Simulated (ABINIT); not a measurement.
Entries from a set of simulations; values are calculated unless marked as measured.

```json
{"subject": "SnSe2 (Fm-3m): zone-centre phonons", "lattice_ang": [[0.0, 3.348, 3.348], [3.348, 0.0, 3.348], [3.348, 3.348, 0.0]], "atoms": [["Sn", 0.0, 0.0, 0.0], ["Se", 0.25, 0.25, 0.25], ["Se", 0.75, 0.75, 0.75]], "method": "DFT LDA, scalar-relativistic, plane waves, HGH norm-conserving pseudopotentials", "program": "ABINIT 10.8.3", "settings_of_one_run": "cutoff 26 Ha, 8×8×8 k-mesh, ecutsm 3 Ha, nonlocal form spherical harmonics, methfessel-paxton occupations, smearing width 0.01 Ha, q point (0, 0, 0), tolvrs 1.00e-10", "notes": "The structure was built from a prototype and need not be the compound’s stable phase. The program’s warnings: Pseudopotential file pspxc: 1, not equal TO input ixc: 7 \n. The HGH files keep few electrons and have no core correction, which is cheap but rough for Sn. In a metal the frequencies hang on the k mesh and the smearing, most of all near Kohn anomalies.", "results": {"space_group_after_relaxation": "Fm-3m", "volume_per_atom": "25.0 Å³", "highest_optical_zone_centre_mode_no_lo_to_term": "99.5 cm⁻¹", "lowest_optical_zone_centre_mode": "90.1 cm⁻¹", "imaginary_optical_modes_at_the_zone_centre_no_q_mesh_in_this_session": "none"}}
```

Wall times in the study that this comes from, which may hold more runs than are used here (ABINIT, LDA, SnSe2, 3 atoms), on shared hosts:

| run | k-mesh | cutoff | hardware | runs | wall time |
| --- | --- | --- | --- | --- | --- |
| single point | 6×6×6 | 26 Ha | 2 MPI ranks of Intel Xeon at 2.70GHz | 1 | 15 s |
| relax cell and atoms | 4×4×4 | 20.8 Ha | 2 MPI ranks of Intel Xeon at 2.70GHz | 2 | 14 to 50 s each |
| relax cell and atoms | 8×8×8 | 26 Ha | 2 MPI ranks of Intel Xeon at 2.70GHz | 1 | 95 s |
| single point | 8×8×8 | 26 Ha | 2 MPI ranks of Intel Xeon at 2.70GHz | 1 | 28 s |
| zone-centre linear response | 8×8×8 | 26 Ha | 2 MPI ranks of Intel Xeon at 2.70GHz | 1 | 4.6 min |
| zone-centre analysis | 8×8×8 | 26 Ha | 1 thread of Intel Xeon at 2.70GHz | 1 | 0.72 s |

Each time is that of one step. Some steps read the files of earlier runs, which need not all be listed here.

[Host names and launcher messages were left out of these logs when they were recorded.]

[Logs are printed without paths, hosts, clocks, repeated set-up lines and the standing remarks that a program may print on its own settings, such as how far it seeks lower states.]

[Hosts, paths, dates, database ids (printed as entryN), source tags and the programs' standing remarks are cut or masked in the printed files.]
